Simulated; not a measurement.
# 3-layer 1T-ZnBr2 (AA) in a perpendicular field, part 2 of 3

Wanted: the out-of-plane response of the 3-layer 1T-ZnBr2 (AA). A positive field points along +c.

Plane-wave DFT, LDA, built-in PAW (the session's first sound run).

So far. Step 8 (Atoms held, field 0.3 V/Å): The dipole is 0.265 e·Å, and the gap 2.508 eV.

### Step 9. Response, atoms held

This step: plane-wave DFT, LDA, built-in PAW; response to a field along the normal, atoms held.

The dipoles give the slope, and the difference of two potentials shows where the field is screened.

This step gave:

```yaml
equivalent_conductor_thickness_p_eps_0ae: 13.77 Å
distance_between_the_outer_atoms: 15.02 Å
```

Dipole of the cell against applied field:

```
applied field (V/Å)  dipole of the cell (e·Å)
             -0.050                   -0.0442
              0.000                   -4.4e-7
              0.050                    0.0442
              0.100                    0.0884
              0.200                     0.177
              0.300                     0.265
```

Local field over the applied field, running mean. From the potentials at -0.05 and 0.05 V/Å; running mean over 2.5 Å. Local field over applied field against z:

```
z (Å)  local field over applied field
  4.5                           0.999
  5.0                           0.998
  5.5                           0.992
  6.0                           0.974
  6.5                           0.927
  7.0                           0.826
  7.5                           0.674
  8.0                           0.501
  8.5                           0.334
  9.0                           0.215
  9.5                           0.160
 10.0                           0.144
 10.5                           0.138
 11.0                           0.145
 11.5                           0.163
 12.0                           0.215
 12.5                           0.302
 13.0                           0.380
 13.5                           0.405
 14.0                           0.376
 14.5                           0.296
 15.0                           0.210
 15.5                           0.160
 16.0                           0.143
 16.5                           0.136
 17.0                           0.142
 17.5                           0.159
 18.0                           0.207
 18.5                           0.292
 19.0                           0.374
 19.5                           0.405
 20.0                           0.382
 20.5                           0.306
 21.0                           0.218
 21.5                           0.165
 22.0                           0.146
 22.5                           0.138
 23.0                           0.143
 23.5                           0.159
 24.0                           0.212
 24.5                           0.328
 25.0                           0.494
 25.5                           0.667
 26.0                           0.821
 26.5                           0.924
 27.0                           0.973
 27.5                           0.992
 28.0                           0.998
 28.5                           0.999
```

Electrons, planar mean, per unit field. Induced electron density against z:

z (Å), induced electron density (e/Å³ per V/Å) and a bar from the least value:
```
      4.5    0.00000 ###############
      5.0    0.00001 ###############
      5.5    0.00003 ###############
      6.0    0.00011 ###############
      6.5    0.00035 ################
      7.0    0.00100 ###################
      7.5    0.00233 #########################
      8.0    0.00355 ##############################
      8.5    0.00204 ########################
      9.0    0.00084 ###################
      9.5   -0.00041 #############
     10.0   -0.00129 ##########
     10.5    0.00010 ###############
     11.0    0.00140 #####################
     11.5    0.00011 ###############
     12.0   -0.00095 ###########
     12.5   -0.00223 ######
     13.0   -0.00240 #####
     13.5    0.00010 ###############
     14.0    0.00250 ##########################
     14.5    0.00211 ########################
     15.0    0.00090 ###################
     15.5   -0.00022 ##############
     16.0   -0.00134 #########
     16.5   -0.00002 ###############
     17.0    0.00130 #####################
     17.5    0.00029 ################
     18.0   -0.00087 ###########
     18.5   -0.00205 ######
     19.0   -0.00256 ####
     19.5   -0.00021 ##############
     20.0    0.00234 #########################
     20.5    0.00230 #########################
     21.0    0.00098 ###################
     21.5   -0.00005 ###############
     22.0   -0.00139 #########
     22.5   -0.00015 ##############
     23.0    0.00124 ####################
     23.5    0.00048 #################
     24.0   -0.00082 ############
     24.5   -0.00196 #######
     25.0   -0.00356 
     25.5   -0.00240 #####
     26.0   -0.00104 ###########
     26.5   -0.00037 #############
     27.0   -0.00011 ###############
     27.5   -0.00003 ###############
     28.0   -0.00001 ###############
     28.5    0.00000 ###############
```

The smaller of the gaps on the path and on the k-mesh, counted as 0 under 0.03 eV; in a wide-gap layer a fall can come from a state in the tilted vacuum. Gap against applied field:

```
applied field (V/Å)  gap (eV)
             -0.050      3.20
              0.000      3.28
              0.050      3.20
              0.100      3.08
              0.200      2.80
              0.300      2.51
```

By hand: between -0.05 and 0.05 V/Å the dipole changes by 0.08844 e·Å, a slope of 0.8844 e·Å²/V. A perfect conductor of thickness t has p = ε₀AEt, so t = 180.95 × 0.8844 / 11.619 = 13.77 Å (e/ε₀ = 180.95 V·Å, A in Å²).

The induced dipole is that of a conductor 13.77 Å thick.

### Step 10. Field on, atoms free, field 0.1 V/Å

This step: plane-wave DFT, LDA, built-in PAW.

Now the atoms may follow the field. A weak field makes forces of meV/Å to tens of meV/Å, so the force tolerance is set well below the usual one.

Contents of input.yaml:

```yaml
crystal:
  lattice:
    - [3.6629192781, 0.0, 0.0]
    - [-1.8314596391, 3.1721811469, 0.0]
    - [0.0, 0.0, 33.0193598603]
  atoms:
    - { symbol: Br, position: [0.6666666667, 0.3333333333, 0.2725673677] }
    - { symbol: Zn, position: [0.0, 0.0, 0.3166566826] }
    - { symbol: Br, position: [0.3333333333, 0.6666666667, 0.3608213869] }
    - { symbol: Br, position: [0.6666666667, 0.3333333333, 0.455853005] }
    - { symbol: Zn, position: [0.0, 0.0, 0.5] }
    - { symbol: Br, position: [0.3333333333, 0.6666666667, 0.544146995] }
    - { symbol: Br, position: [0.6666666667, 0.3333333333, 0.6391786131] }
    - { symbol: Zn, position: [0.0, 0.0, 0.6833433174] }
    - { symbol: Br, position: [0.3333333333, 0.6666666667, 0.7274326323] }
kpoints:
  mp_grid: { grid: [12, 12, 1] }
hamiltonian:
  xc: lda
scf:
  occupations: { method: fermi_dirac, width: 0.02585 }
  convergence: { dr2_threshold: 1.0e-10 }
efield:
  axis: 3
  dipole_correction: true
  ramp_position: 0.9667
  ramp_width: 0.0666
  amplitude: 0.1
relax:
  f_tol: 0.001
  max_steps: 60
output:
  write_potential: true
  write_density: true
  volumetric_format: npy
```

On the command line:

```sh
> dft run input.yaml --threads 4 --pin off --max-ram 12288MiB --backend cpu --events-out ev --progress --plain --runs-dir out
```

Run time: 27 s. Hardware: 4 threads of Intel Xeon Platinum 8259CL at 2.50GHz (Skylake/Cascade Lake), shared host; peak memory 0.88 GiB; 1.7 min of CPU time.

The steps of the relaxation:

```
step  energy less that of the first step (eV)  largest force component (eV/Å)
   1                                   0.0000                          0.0404
   2                                  -0.0003                          0.0066
   3                                  -0.0003                          0.0037
   4                                  -0.0003                          0.0004
```

The run keeps the 6 symmetry operations that it works with, so distortions that break them were not tested.

The atoms that moved most (Å):

```
atom     dx     dy      dz  length
 Zn2  0.000  0.000   0.012   0.012
 Br9  0.000  0.000  -0.010   0.010
 Br7  0.000  0.000  -0.010   0.010
 Br1  0.000  0.000   0.007   0.007
 Br3  0.000  0.000   0.007   0.007
 Zn8  0.000  0.000  -0.006   0.006
```

Final coordinates:

```xyz
9
Lattice="3.6629 0.0000 0.0000 -1.8315 3.1722 0.0000 0.0000 0.0000 33.0194" Properties=species:S:1:pos:R:3
Br    1.8315    1.0574    9.0071
Zn    0.0000    0.0000   10.4675
Br    0.0000    2.1148   11.9209
Br    1.8315    1.0574   15.0508
Zn    0.0000    0.0000   16.5128
Br    0.0000    2.1148   17.9656
Br    1.8315    1.0574   21.0953
Zn    0.0000    0.0000   22.5579
Br    0.0000    2.1148   24.0090
```

Numbers from this step:

```yaml
gap_on_the_k_mesh: 3.133 eV
dipole_along_the_normal: 0.09373 e·Å
```

The relaxation took 4 steps and lowered the energy by 2.9e-4 eV; the largest force on the free atoms ends at 3.6e-4 eV/Å.

The dipole is 0.0937 e·Å, and the gap on the mesh 3.133 eV.

### Step 11. Field on, atoms free, field -0.1 V/Å

The opposite sign, again from the field-free geometry; the difference of the two cancels what relaxes without a field.

input.yaml, as its differences from that of step 10:

```diff
@@ -27,3 +27,3 @@
   ramp_width: 0.0666
-  amplitude: 0.1
+  amplitude: -0.1
 relax:
```

Wall time 27 s (4 threads); peak memory 0.89 GiB.

Step by step:

```
step  energy less that of the first step (eV)  largest force component (eV/Å)
   1                                   0.0000                          0.0404
   2                                  -0.0003                          0.0066
   3                                  -0.0003                          0.0037
   4                                  -0.0003                          0.0004
```

The run keeps the 6 symmetry operations that it works with, so distortions that break them were not tested.

The atoms that moved most (Å):

```
atom     dx     dy      dz  length
 Zn8  0.000  0.000  -0.012   0.012
 Br1  0.000  0.000   0.010   0.010
 Br3  0.000  0.000   0.010   0.010
 Br9  0.000  0.000  -0.007   0.007
 Br7  0.000  0.000  -0.007   0.007
 Zn2  0.000  0.000   0.006   0.006
```

The relaxed structure:

```xyz
9
Lattice="3.6629 0.0000 0.0000 -1.8315 3.1722 0.0000 0.0000 0.0000 33.0194" Properties=species:S:1:pos:R:3
Br    1.8315    1.0574    9.0103
Zn    0.0000    0.0000   10.4615
Br    0.0000    2.1148   11.9240
Br    1.8315    1.0574   15.0537
Zn    0.0000    0.0000   16.5066
Br    0.0000    2.1148   17.9685
Br    1.8315    1.0574   21.0984
Zn    0.0000    0.0000   22.5518
Br    0.0000    2.1148   24.0122
```

Numbers from this step:

* dipole along the normal: -0.09373 e·Å

The relaxation took 4 steps and lowered the energy by 2.9e-4 eV; the largest force on the free atoms ends at 3.6e-4 eV/Å.

The dipole is -0.0937 e·Å, and the gap on the mesh 3.133 eV.

### Step 12. Response, atoms relaxed

This step: plane-wave DFT, LDA, built-in PAW; response to a field along the normal, atoms relaxed.

The same analysis on the two relaxed runs holds the ionic part too; their mesh is coarser, so small differences from the held value can come from that.

Numbers from this step:

```yaml
equivalent_conductor_thickness_p_eps_0ae: 14.60 Å
distance_between_the_outer_atoms: 15.00 Å
```

Table of dipole of the cell by applied field:

```
applied field (V/Å)  dipole of the cell (e·Å)
            -0.1000                   -0.0937
             0.1000                    0.0937
```

The local field over applied field oscillates, so the rows of the table below give means over windows of 1.76 Å about each position, cut where the curve ends. Its maxima inside the range that stand out by 2 % of the span (Å: value): 12.6: 0.517, 14.4: 0.515, 18.6: 0.515, 20.4: 0.517. Its minima: 10.7: -0.168, 13.5: 0.271, 16.1: -0.162, 19.5: 0.271, 22.3: -0.168.

Local field over the applied field, running mean. From the potentials at -0.1 and 0.1 V/Å; running mean over 2.5 Å. Table of local field over applied field by z; means over each step:

```
z (Å)  local field over applied field
 4.99                           0.995
 6.75                           0.813
 8.51                           0.457
10.27                         -0.0975
12.03                           0.288
13.79                           0.378
15.55                          0.0717
17.31                          0.0203
19.07                           0.379
20.83                           0.323
22.59                          -0.104
24.35                           0.408
26.11                           0.780
27.87                           0.993
```

Electrons, planar mean, per unit field. Table of induced electron density by z:

z (Å), induced electron density (e/Å³ per V/Å) and a bar from the least value:
```
      5.0      0.000 ##############
      5.5      0.000 ##############
      6.0      0.000 ##############
      6.5      0.000 ##############
      7.0      0.001 ###############
      7.5      0.003 ###############
      8.0      0.008 #################
      8.5      0.006 ################
      9.0      0.000 ##############
      9.5     -0.010 ###########
     10.0     -0.048 
     10.5      0.023 #####################
     11.0      0.035 #########################
     11.5      0.007 ################
     12.0     -0.001 ##############
     12.5     -0.007 ############
     13.0     -0.006 #############
     13.5      0.000 ##############
     14.0      0.006 ################
     14.5      0.007 ################
     15.0      0.000 ##############
     15.5     -0.008 ############
     16.0     -0.039 ###
     16.5     -0.007 ############
     17.0      0.044 ###########################
     17.5      0.009 #################
     18.0      0.000 ##############
     18.5     -0.006 ############
     19.0     -0.006 ############
     19.5      0.000 ##############
     20.0      0.006 ################
     20.5      0.008 #################
     21.0      0.001 ##############
     21.5     -0.007 ############
     22.0     -0.032 #####
     22.5     -0.037 ###
     23.0      0.053 ##############################
     23.5      0.010 #################
     24.0      0.000 ##############
     24.5     -0.006 ############
     25.0     -0.008 ############
     25.5     -0.003 #############
     26.0     -0.001 ##############
     26.5      0.000 ##############
     27.0      0.000 ##############
     27.5      0.000 ##############
     28.0      0.000 ##############
```

The induced dipole is that of a conductor 14.60 Å thick.

### Step 13. With spin-orbit coupling, k-mesh 12×12×1

This step: plane-wave DFT, PBE, fully relativistic PAW with spin-orbit coupling.

Heavy atoms split their bands by spin-orbit coupling, so this run uses fully relativistic files and two-component states.

input.yaml, the sections that differ from step 11:

```yaml
kpoints:
  mp_grid: { grid: [12, 12, 1] }
  band_path:
    path: [[0, 0, 0], [0.5, 0, 0], [0.33333333, 0.33333333, 0], [0, 0, 0]]
    npoints: 16
hamiltonian:
  xc: pbe
  pseudopotentials: { kind: paw_fr }
magnetization:
  noncollinear: true
  spin_orbit: true
scf:
  occupations: { method: fermi_dirac, width: 0.02585 }
  convergence: { dr2_threshold: 1.0e-09 }
efield:
  axis: 3
  dipole_correction: true
  ramp_position: 0.97
  ramp_width: 0.06
  amplitude: 0
# crystal, output: as in step 11
# relax: removed
```

Wall time 2.6 min (4 threads); peak memory 3.5 GiB; 10 min of CPU time.

Numbers from this step:

```yaml
gap_on_the_k_mesh: 3.346 eV
dipole_along_the_normal: 1.76e-6 e·Å
gap_along_the_path: 3.346 eV
smallest_direct_gap_along_the_path: 3.437 eV
ionisation_energy_upper_face: 6.649 eV
electron_affinity_upper_face: 3.302 eV
gap_the_smaller_of_path_and_mesh: 3.346 eV
```

Electronic bands along the path, in eV, zero at the Fermi level of the run, which the smearing sets inside the gap:

```
  point  band 75  band 76  band 77  band 78  band 79  band 80  band 81  band 82
      Γ    -1.70    -1.70    -1.66    -1.66     1.77     1.77     2.18     2.18
halfway    -1.90    -1.90    -1.80    -1.80     2.55     2.55     2.75     2.75
      M    -2.03    -2.03    -1.96    -1.96     1.68     1.68     1.74     1.74
halfway    -2.26    -2.26    -2.16    -2.16     2.26     2.26     2.33     2.33
      K    -2.33    -2.33    -2.23    -2.23     2.32     2.32     2.63     2.63
halfway    -2.10    -2.10    -1.98    -1.98     2.89     2.89     2.94     2.94
      Γ    -1.70    -1.70    -1.66    -1.66     1.77     1.77     2.18     2.18
```

The gap is 3.35 eV, with the valence edge 6.65 eV and the conduction edge 3.30 eV under the upper vacuum level.

(Part 2 of 3 ends here.)

[Logs are printed without paths, hosts, clocks, repeated set-up lines and the standing remarks that a program may print on its own settings, such as how far it seeks lower states.]

[Hosts, paths, dates, database ids (printed as entryN), source tags and the programs' standing remarks are cut or masked in the printed files.]

[Maps of the electrostatic potential energy from the program leave out the sawtooth potential of an applied field or a dipole correction, so their vacuum need not be flat; planar profiles and work functions include it.]
